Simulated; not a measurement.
**1T-PbI2 bilayer (AA) in a perpendicular field**

What dipole does a perpendicular field induce in the 1T-PbI2 bilayer (AA), and does the gap follow? A positive field points along +c.

Main program and level: unnamed code; plane-wave DFT, PBE-D3(BJ), built-in PAW.

## 1. Starting point

The cell holds 6 atoms: 4 I and 2 Pb. Its edges and angles: a = 4.660 Å, b = 4.660 Å, c = 44.778 Å, α = 90.0°, β = 90.0°, γ = 120.0°. Regions: layer 1: 1T-PbI2, 3 atoms (2 I and 1 Pb); layer 2: 1T-PbI2, 3 atoms (2 I and 1 Pb). Vacuum lies along c.

## 2. Relaxation

The starting cell is a guess, so the in-plane lattice and the atoms are relaxed first, with the slab cut off from its images along the normal.

input.yaml reads:

```yaml
crystal:
  lattice:
    - [4.66, 0.0, 0.0]
    - [-2.33, 4.0356783816, 0.0]
    - [0.0, 0.0, 44.7777087644]
  atoms:
    - { symbol: I, position: [0.6666666667, 0.3333333333, 0.4232016448] }
    - { symbol: Pb, position: [0.0, 0.0, 0.4431764764] }
    - { symbol: I, position: [0.3333333333, 0.6666666667, 0.463151308] }
    - { symbol: I, position: [0.6666666667, 0.3333333333, 0.536848692] }
    - { symbol: Pb, position: [0.0, 0.0, 0.5568235236] }
    - { symbol: I, position: [0.3333333333, 0.6666666667, 0.5767983552] }
  periodic: [true, true, false]
kpoints:
  mp_grid: { grid: [12, 12, 1] }
hamiltonian:
  xc: pbe
  dispersion: d3bj
scf:
  occupations: { method: fermi_dirac, width: 0.05 }
  convergence: { dr2_threshold: 1.0e-09 }
relax:
  f_tol: 0.004
  max_steps: 90
  cell: {}
output:
  write_potential: true
  write_density: true
  volumetric_format: npy
```

Started as:

```
$ dft run input.yaml --threads 4 --pin off --max-ram 8192MiB --backend cpu --events-out ev --progress --plain --runs-dir out
```

Numbers of over 12 decimals in the logs are rounded to 6 here.

The log of the run:

```text
Warning: relax.cell: scf.convergence.dr2_threshold = 1e-9 eV is looser than the 2.10631962002e-10 eV advised for a relaxation that steers and ends on the stress (1e-10 eV for each atom of the cell: 6, times the square of relax.cell.stress_2d_tol = 0.05 N/m over 16.9 Å (the atoms' height at the walk's start and 5 Å past either face), 2.962e-2 GPa, over a crystal's default 0.05). What an SCF threshold leaves in a stress goes as its square root, and in the free energy as the threshold itself, and one threshold admits the most on a small cell: [figures from the program's tests cut] Set scf.convergence.dr2_threshold to 2.10631962002e-10 eV or tighter. [rest of the remark cut]
Engine: dft, x86_64-unknown-linux-gnu
Pseudopotentials: kind: paw
Pseudopotential: I, paw, valence charge 17, recommended cutoff 420 eV (normal), I.paw
Pseudopotential: Pb, paw, valence charge 14, recommended cutoff 420 eV (normal), Pb.paw
Functional definition: PBE
  parameter kappa = 0.804
  parameter beta = 0.066725
  exchange = pbe_x(kappa = kappa, mu = beta*pi^2/3)
  correlation = pbe_c(beta = beta)
Crystal: 6 atoms, lattice volume = 842.101 Å³
Basis set: ecut = 420 eV, 16535 PW (Γ), exchange–correlation on 64×64×600 points (8 copies of the dense FFT grid, shifted against one another)
Bands: 58, of which v1, the nominal top of the filled ones, is band 48 counted from 1 (47 counted from 0)
Symmetry: 12 space group operations
Space group: P-3m1 (ITA 164), of the structure as read, at distance tolerance 9.4e-5 Å
k-points: 19 of 144
Non-local potential: I, projectors of the file, l = 0: 2, l = 1: 2, l = 2: 2, l = 3: 2
Non-local potential: Pb, projectors of the file, l = 0: 2, l = 1: 2, l = 2: 2, l = 3: 2
PAW form: soft (Blöchl's): semilocal exchange-correlation on the pseudo side does not see the compensation charge
PAW one-centre angular grid: I, 590 points (default); XC on 64 Gauss nodes
PAW one-centre angular grid: Pb, 590 points (default); XC on 64 Gauss nodes
Initial density: superposition of atomic densities (neutral atoms: chi_scale 0, normalization atom), corrected by the library's trained network
Initial wavefunctions: pseudopotential atomic-orbital guess
Functional: x = pbe(κ = 0.804, μ = 0.219515), c = pbe(β = 0.066725)
SCF iter   1: F=—  HF=-53862.605996 eV  |F-HF|=—  |Δ(HF+E_count)|=         —  Δρ=1.19e-3  dr2=3.24e-2  ethr=1.77e-3  ⟨swp⟩=19.6  Hψ=8100  notcnv=0  defer=14
preconditioner: auto → Resta (q_TF=auto, 1.900 Å⁻¹)  ε∞=1.5  [insulator: Δε(μ)=1.223 eV  Ē_g=14.053 eV  σ=0.050 eV  W_gap=1.00  n_scr=116 (ndim 8)  ℏωp=9.6 eV  f_vac=0.762  D(μ)=0.00/eV (n_scr^D=0)  ε∞_Penn≈1.5  vacuum switching on, ρ_ref=1.4e-2 e/Å³]
SCF iter   2: F=—  HF=-53862.608823 eV  |F-HF|=—  |Δ(HF+E_count)|=   2.83e-3  Δρ=7.21e-4  dr2=1.40e-2  ethr=3.38e-5  ⟨swp⟩=4.2  Hψ=2947  notcnv=0  defer=67
SCF iter   3: F=—  HF=-53862.608184 eV  |F-HF|=—  |Δ(HF+E_count)|=   6.39e-4  Δρ=4.14e-4  dr2=4.74e-3  ethr=1.46e-5  ⟨swp⟩=3.4  Hψ=2062  notcnv=0  defer=67
SCF iter   4: F=—  HF=-53862.608262 eV  |F-HF|=—  |Δ(HF+E_count)|=   7.73e-5  Δρ=2.05e-4  dr2=6.19e-4  ethr=4.94e-6  ⟨swp⟩=2.7  Hψ=1542  notcnv=0  defer=67
SCF iter   5: F=—  HF=-53862.608690 eV  |F-HF|=—  |Δ(HF+E_count)|=   4.28e-4  Δρ=6.56e-5  dr2=4.36e-5  ethr=6.45e-7  ⟨swp⟩=3.5  Hψ=2251  notcnv=0  defer=67
SCF iter   6: F=—  HF=-53862.608761 eV  |F-HF|=—  |Δ(HF+E_count)|=   7.14e-5  Δρ=1.92e-5  dr2=4.03e-6  ethr=4.55e-8  ⟨swp⟩=3.9  Hψ=2581  notcnv=0  defer=67
SCF iter   7: F=—  HF=-53862.608790 eV  |F-HF|=—  |Δ(HF+E_count)|=   2.91e-5  Δρ=3.96e-6  dr2=1.71e-7  ethr=4.20e-9  ⟨swp⟩=3.1  Hψ=2071  notcnv=0  defer=70
SCF iter   8: F=—  HF=-53862.608790 eV  |F-HF|=—  |Δ(HF+E_count)|=   1.25e-7  Δρ=1.44e-6  dr2=1.24e-8  ethr=1.79e-10  ⟨swp⟩=3.4  Hψ=2427  notcnv=0  defer=71
SCF iter   9: F=—  HF=-53862.608790 eV  |F-HF|=—  |Δ(HF+E_count)|=   4.52e-8  Δρ=6.68e-7  dr2=2.80e-9  ethr=1.29e-11  ⟨swp⟩=3.1  Hψ=2335  notcnv=0  defer=71
SCF iter  10: F=-53862.608790 eV  HF=-53862.608790 eV  |F-HF|=4.22e-10  |Δ(HF+E_count)|=  3.13e-10  Δρ=1.21e-7  dr2=8.23e-11  ethr=1.04e-12  ⟨swp⟩=12.7  Hψ=8262  notcnv=0
SCF 1 converged in 10 iterations: F = -53862.608790 eV  dr2 = 8.23e-11
  greatest PAW one-centre occupation: 0.999 electrons in one spin orbital (limit 2), on the I atom at site 3 (counted from 0), in its partial waves of l = 2
relax step   1: F+E_penalty+E_count = -53862.60879041 eV  Δ(F+E_penalty+E_count) = +0.000e0 eV  max|allowed force component| = 4.158e0 eV/Å  Δτ_max = 0.0000 Å  P = +33.302 N/m  Ω = 842.101 Å³  fix = [c, alpha, beta]  reactions: c +0.000 N/m  (10 SCF iters, accepted)
Crystal: 6 atoms, lattice volume = 877.505 Å³
Basis set: ecut = 420 eV, 16991 PW (Γ), exchange–correlation on 64×64×600 points (8 copies of the dense FFT grid, shifted against one another)
Initial density: handed on by an earlier stage of this run
Initial wavefunctions: those handed on with the density
iter 1 solved again at ethr=6.48e-5 eV; its pass at ethr=3.10e-3 eV (dr2=6.22e-2 eV) is discarded
SCF iter   1: F=—  HF=-53866.472241 eV  |F-HF|=—  |Δ(HF+E_count)|=         —  Δρ=1.76e-3  dr2=6.41e-2  ethr=6.48e-5  ⟨swp⟩=4.7  Hψ=8045  notcnv=0
preconditioner: auto → Resta (q_TF=auto, 1.887 Å⁻¹)  ε∞=1.5  [insulator: Δε(μ)=1.395 eV  Ē_g=13.738 eV  σ=0.050 eV  W_gap=1.00  n_scr=116 (ndim 8)  ℏωp=9.4 eV  f_vac=0.757  D(μ)=0.00/eV (n_scr^D=0)  ε∞_Penn≈1.5  vacuum switching on, ρ_ref=1.4e-2 e/Å³]
SCF iter   2: F=—  HF=-53866.455858 eV  |F-HF|=—  |Δ(HF+E_count)|=   1.64e-2  Δρ=8.22e-4  dr2=5.51e-3  ethr=6.48e-5  ⟨swp⟩=4.3  Hψ=2222  notcnv=0  defer=8
SCF iter   3: F=—  HF=-53866.456287 eV  |F-HF|=—  |Δ(HF+E_count)|=   4.29e-4  Δρ=4.24e-4  dr2=4.01e-3  ethr=5.74e-6  ⟨swp⟩=3.6  Hψ=2234  notcnv=0  defer=8
SCF iter   4: F=—  HF=-53866.456127 eV  |F-HF|=—  |Δ(HF+E_count)|=   1.61e-4  Δρ=2.33e-4  dr2=1.39e-3  ethr=4.18e-6  ⟨swp⟩=2.6  Hψ=1680  notcnv=0  defer=8
SCF iter   5: F=—  HF=-53866.456067 eV  |F-HF|=—  |Δ(HF+E_count)|=   5.94e-5  Δρ=9.70e-5  dr2=1.70e-4  ethr=1.45e-6  ⟨swp⟩=2.2  Hψ=1508  notcnv=0  defer=8
SCF iter   6: F=—  HF=-53866.456071 eV  |F-HF|=—  |Δ(HF+E_count)|=   3.43e-6  Δρ=2.14e-5  dr2=5.83e-6  ethr=1.77e-7  ⟨swp⟩=2.9  Hψ=1768  notcnv=0  defer=8
SCF iter   7: F=—  HF=-53866.456110 eV  |F-HF|=—  |Δ(HF+E_count)|=   3.98e-5  Δρ=6.40e-6  dr2=2.14e-7  ethr=6.07e-9  ⟨swp⟩=3.3  Hψ=2200  notcnv=0  defer=10
SCF iter   8: F=—  HF=-53866.456110 eV  |F-HF|=—  |Δ(HF+E_count)|=   6.93e-8  Δρ=2.93e-6  dr2=5.39e-8  ethr=2.23e-10  ⟨swp⟩=3.0  Hψ=2296  notcnv=0  defer=10
[...]
relax step   8: F+E_penalty+E_count = -53869.81958605 eV  Δ(F+E_penalty+E_count) = -1.103e-1 eV  max|allowed force component| = 9.132e-2 eV/Å  Δτ_max = 0.2000 Å  P = -0.616 N/m  Ω = 883.559 Å³  energy of the carried Pulay correction = -1.450e-3 eV  fix = [c, alpha, beta]  reactions: c -0.000 N/m  (9 SCF iters, accepted)
relax step   9: F+E_penalty+E_count = -53869.90086844 eV  Δ(F+E_penalty+E_count) = -8.128e-2 eV  max|allowed force component| = 7.112e-2 eV/Å  Δτ_max = 0.1951 Å  P = -0.408 N/m  Ω = 853.150 Å³  energy of the carried Pulay correction = -3.933e-4 eV  fix = [c, alpha, beta]  reactions: c -0.000 N/m  (9 SCF iters, accepted)
relax step  10: F+E_penalty+E_count = -53869.94960719 eV  Δ(F+E_penalty+E_count) = -4.874e-2 eV  max|allowed force component| = 3.633e-2 eV/Å  Δτ_max = 0.1948 Å  P = -0.159 N/m  Ω = 824.351 Å³  energy of the carried Pulay correction = +6.429e-4 eV  fix = [c, alpha, beta]  reactions: c -0.000 N/m  (10 SCF iters, accepted)
relax step  11: F+E_penalty+E_count = -53869.96570274 eV  Δ(F+E_penalty+E_count) = -1.610e-2 eV  max|allowed force component| = 2.242e-2 eV/Å  Δτ_max = 0.1866 Å  P = +0.145 N/m  Ω = 799.488 Å³  energy of the carried Pulay correction = +1.567e-3 eV  fix = [c, alpha, beta]  reactions: c +0.000 N/m  (10 SCF iters, accepted)
relax step  12: F+E_penalty+E_count = -53869.96659372 eV  Δ(F+E_penalty+E_count) = -8.910e-4 eV  max|allowed force component| = 6.150e-3 eV/Å  Δτ_max = 0.0363 Å  P = -0.052 N/m  Ω = 805.576 Å³  energy of the carried Pulay correction = +1.338e-3 eV  fix = [c, alpha, beta]  reactions: c -0.000 N/m  (9 SCF iters, accepted)
relax step  13: F+E_penalty+E_count = -53869.96670286 eV  Δ(F+E_penalty+E_count) = -1.091e-4 eV  max|allowed force component| = 1.143e-3 eV/Å  Δτ_max = 0.0038 Å  P = -0.002 N/m  Ω = 804.358 Å³  energy of the carried Pulay correction = +1.384e-3 eV  fix = [c, alpha, beta]  reactions: c -0.000 N/m  (7 SCF iters, accepted)
Initial wavefunctions: pseudopotential atomic-orbital guess (no wavefunctions were taken with the density)
iter 1 solved again at ethr=1.23e-6 eV; its pass at ethr=3.10e-3 eV (dr2=1.18e-3 eV) is discarded
SCF iter   1: F=—  HF=-53869.965448 eV  |F-HF|=—  |Δ(HF+E_count)|=         —  Δρ=2.42e-5  dr2=9.12e-7  ethr=1.23e-6  ⟨swp⟩=4.9  Hψ=10212  notcnv=0
eigensolver tolerance schedule: the retry pair's looser diagonalisation over-reported the residual by 1295.53 of it (diagonalisation noise at 1.06 of the residual, at the tolerance the schedule requests for it); recorded, not acted on — ethr = c·dr2/N_el stays at c = 1.0e-1
preconditioner: auto → Resta (q_TF=auto, 1.914 Å⁻¹)  ε∞=1.5  [insulator: Δε(μ)=2.446 eV  Ē_g=13.269 eV  σ=0.050 eV  W_gap=1.00  n_scr=116 (ndim 8)  ℏωp=9.8 eV  f_vac=0.681  D(μ)=0.00/eV (n_scr^D=0)  ε∞_Penn≈1.5  vacuum switching on, ρ_ref=1.3e-2 e/Å³]
SCF iter   2: F=—  HF=-53869.965517 eV  |F-HF|=—  |Δ(HF+E_count)|=   6.87e-5  Δρ=1.16e-5  dr2=1.91e-7  ethr=9.50e-10  ⟨swp⟩=4.3  Hψ=3260  notcnv=0
SCF iter   3: F=—  HF=-53869.965517 eV  |F-HF|=—  |Δ(HF+E_count)|=   2.37e-7  Δρ=2.97e-6  dr2=7.51e-8  ethr=1.99e-10  ⟨swp⟩=2.8  Hψ=2147  notcnv=0
SCF iter   4: F=—  HF=-53869.965517 eV  |F-HF|=—  |Δ(HF+E_count)|=  7.28e-12  Δρ=9.32e-7  dr2=1.28e-8  ethr=7.82e-11  ⟨swp⟩=3.7  Hψ=2316  notcnv=0
SCF iter   5: F=—  HF=-53869.965517 eV  |F-HF|=—  |Δ(HF+E_count)|=   1.41e-9  Δρ=3.84e-7  dr2=9.46e-9  ethr=1.34e-11  ⟨swp⟩=3.3  Hψ=1920  notcnv=0
SCF iter   6: F=-53869.965517 eV  HF=-53869.965517 eV  |F-HF|=1.46e-11  |Δ(HF+E_count)|=   1.08e-9  Δρ=1.51e-7  dr2=2.25e-10  ethr=1.04e-12  ⟨swp⟩=14.7  Hψ=8037  notcnv=0
SCF 14 converged in 6 iterations: F = -53869.965517 eV  dr2 = 2.25e-10
relax step  14: F+E_penalty+E_count = -53869.96551707 eV  Δ(F+E_penalty+E_count) = +1.186e-3 eV  max|allowed force component| = 1.135e-3 eV/Å  Δτ_max = 0.0000 Å  P = -0.007 N/m  Ω = 804.358 Å³  fix = [c, alpha, beta]  reactions: c -0.000 N/m  stress off target by 7.20e-3 N/m on what of the cell is left free  SCF on the basis re-selected at this cell (its energy is not comparable with the rows above)  (6 SCF iters)
basis re-selected at this cell: Δ(F+E_penalty+E_count) = +1.186e-3 eV, ΔP = -0.005 N/m vs the last step (what re-selecting the basis moved, of the pressure what is left beyond the Pulay correction that the steps carried, after the strain that the cell walked since its last selection, with what the two solves' SCF thresholds leave and, on support functions, any second-order correction that the steps lacked; it is no m [...]
WARN: The output density's exchange-correlation potential varies sharply where the density is thin. Do not read a vacuum level from v_tot or v_xc, or from such a field of the output density. On a cell that repeats whose density bears no net charge and no dipole along the vacuum's axis use v_es (v_loc + v_h of the components); under efield.dipole_correction with no amplitude use v_es + v_field, which holds any externa [...]
SCF converged after 6 iterations
Free energy (F): -53869.965517 eV
Harris-Foulkes:  -53869.965517 eV  (|F-HF|=1.46e-11)
Internal energy: -53869.965517 eV  (E = F + TS)
E sigma→0 (E₀):  -53869.965517 eV
Fermi energy:    -4.954543 eV
--- Per-component energies (eV) ---
  E_band       = -2821.812387
  E_kinetic    = 1326.857889
  E_local      = -322761.115451  (includes V_loc(G=0)·N_el)
  E_nonlocal   = 336.005943
  E_hartree    = 160689.617986
  E_xc         = -953.623900
  E_vxc        = -778.277023  (∫ρ·V_xc dr)
  E_paw        = -40069.679500  (= ΣΔE_a)
  E_vpaw       = -2324.515893  (= ΣTr[D̂ρ^β])
  E_aug_tail   = 0.000094  (compensation charges beyond the density's cutoff)
  E_ewald      = 147563.519856
  E_disp       = -1.548435  (pairwise vdW)
  E_smearing   = -0.000000  (= −TS)
  E_closure    = -0.000000  (closes the sum)
  Σ components = -53869.965517   (vs F -53869.965517, Δ=0.00e0)
--- Forces (eV/Å), atoms counted from 1 ---
  atom   1  I      0.00000000     0.00000000    -0.00075778
  atom   2  Pb     0.00000000    -0.00000000     0.00058034
  atom   3  I     -0.00000000    -0.00000000     0.00113460
  atom   4  I      0.00000000     0.00000000    -0.00113460
  atom   5  Pb     0.00000000     0.00000000    -0.00058034
  atom   6  I     -0.00000000    -0.00000000     0.00075778
  max |Σ_I F_I| component: 1.08e-19 eV/Å
--- 2D stress c σ (N/m, compression-positive) ---
       -0.007197       0.000000      -0.000000
       -0.000000      -0.007197       0.000000
       -0.000000       0.000000      -0.000000
  P = ½ c Tr σ = -0.0072 N/m
--- Band table (eV; the first three rows and the last of 19) ---
  k-point 0: bands = [... 44 lower, -6.8955, -6.8378, -6.8378, -6.2816, -3.8097, -3.6667, -2.8903, -2.8903, ... 6 higher]
  k-point 1: bands = [... 44 lower, -6.9104, -6.8160, -6.5499, -6.2556, -3.5897, -3.4848, -2.9144, -2.8285, ... 6 higher]
  k-point 2: bands = [... 44 lower, -6.9324, -6.8090, -6.4087, -6.2770, -3.3546, -3.1604, -2.8130, -2.6772, ... 6 higher]
  k-point 18: bands = [... 44 lower, -7.0693, -7.0693, -6.7054, -6.3810, -2.6784, -2.6784, -2.2105, -2.2105, ... 6 higher]
  ° read free of the cell's end (the report's vacuum.weakly_bound_levels)
--- Relaxed structure (13 steps of the walk, 13 accepted, 1 SCFs on fresh bases) ---
  F+E_penalty+E_count = -53869.96551707 eV   max|allowed force component| = 1.135e-3 eV/Å   (the final SCF, on the basis selected at the relaxed cell)
  cell:  # Å, volume = 804.3579 Å³
    - [4.554371, 0.0, 0]
    - [-2.277186, 3.944201, 0]
    - [0, 0, 44.7777087644]
  atoms:
    - { symbol: I, position: [0.666667, 0.333333, 0.379310] }
    - { symbol: Pb, position: [-2.6387336244518228e-17, 0, 0.421755] }
    - { symbol: I, position: [0.333333, 0.666667, 0.464075] }
    - { symbol: I, position: [0.666667, 0.333333, 0.535925] }
    - { symbol: Pb, position: [2.6387336244518225e-17, 0, 0.578245] }
    - { symbol: I, position: [0.333333, 0.666667, 0.620690] }
```

Wall time 10 min (4 threads of Intel Xeon at 2.50GHz (Skylake/Cascade Lake), shared host); peak memory 1.9 GiB.

The steps of the relaxation:

```
step  energy less that of the first step (eV)  largest force component (eV/Å)  volume (Å³)
   1                                   0.0000                          4.1580       842.10
   2                                  -3.8473                          2.6062       877.50
   3                                  -5.6361                          1.6283       897.93
   4                                  -6.4533                          0.9287       913.44
   5                                  -6.8025                          0.4825       924.48
   6                                  -6.9811                          0.2444       926.89
   7                                  -7.1005                          0.1249       916.82
   8                                  -7.2108                          0.0913       883.56
   9                                  -7.2921                          0.0711       853.15
  10                                  -7.3408                          0.0363       824.35
  11                                  -7.3569                          0.0224       799.49
  12                                  -7.3578                          0.0062       805.58
  13                                  -7.3579                          0.0011       804.36
 14*                                  -7.3567                          0.0011       804.36
```

Relaxation steps marked * repeat the geometry before them on a plane-wave basis chosen anew for their cell, so energy and pressure can jump there.

The run keeps the 12 symmetry operations that it works with, so distortions that break them were not tested.

```
cell as run  before  after  change
      a (Å)   4.660  4.554  -2.3 %
      b (Å)   4.660  4.554  -2.3 %
```

The atoms that moved most (Å, along periodic axes as changes of fractional coordinates times the final cell, across vacuum about the mean position):

```
atom     dx     dy      dz  length
  I1  0.000  0.000  -1.965   1.965
  I6  0.000  0.000   1.965   1.965
 Pb5  0.000  0.000   0.959   0.959
 Pb2  0.000  0.000  -0.959   0.959
  I3  0.000  0.000   0.041   0.041
  I4  0.000  0.000  -0.041   0.041
```

Final coordinates:

```xyz
6
Lattice="4.5544 0.0000 0.0000 -2.2772 3.9442 0.0000 0.0000 0.0000 44.7777" Properties=species:S:1:pos:R:3
I     2.2772    1.3147   16.9846
Pb    0.0000    0.0000   18.8852
I     0.0000    2.6295   20.7802
I     2.2772    1.3147   23.9975
Pb    0.0000    0.0000   25.8925
I     0.0000    2.6295   27.7931
```

This step gave:

```yaml
gap_on_the_k_mesh: 2.446 eV
```

The lattice constant a goes from 4.660 to 4.554 Å.

[end of part 1 of 3]

[Logs are printed without paths, hosts, clocks, repeated set-up lines and the standing remarks that a program may print on its own settings, such as how far it seeks lower states.]

[Hosts, paths, dates, database ids (printed as entryN), source tags and the programs' standing remarks are cut or masked in the printed files.]

[Maps of the electrostatic potential energy from the program leave out the sawtooth potential of an applied field or a dipole correction, so their vacuum need not be flat; planar profiles and work functions include it.]
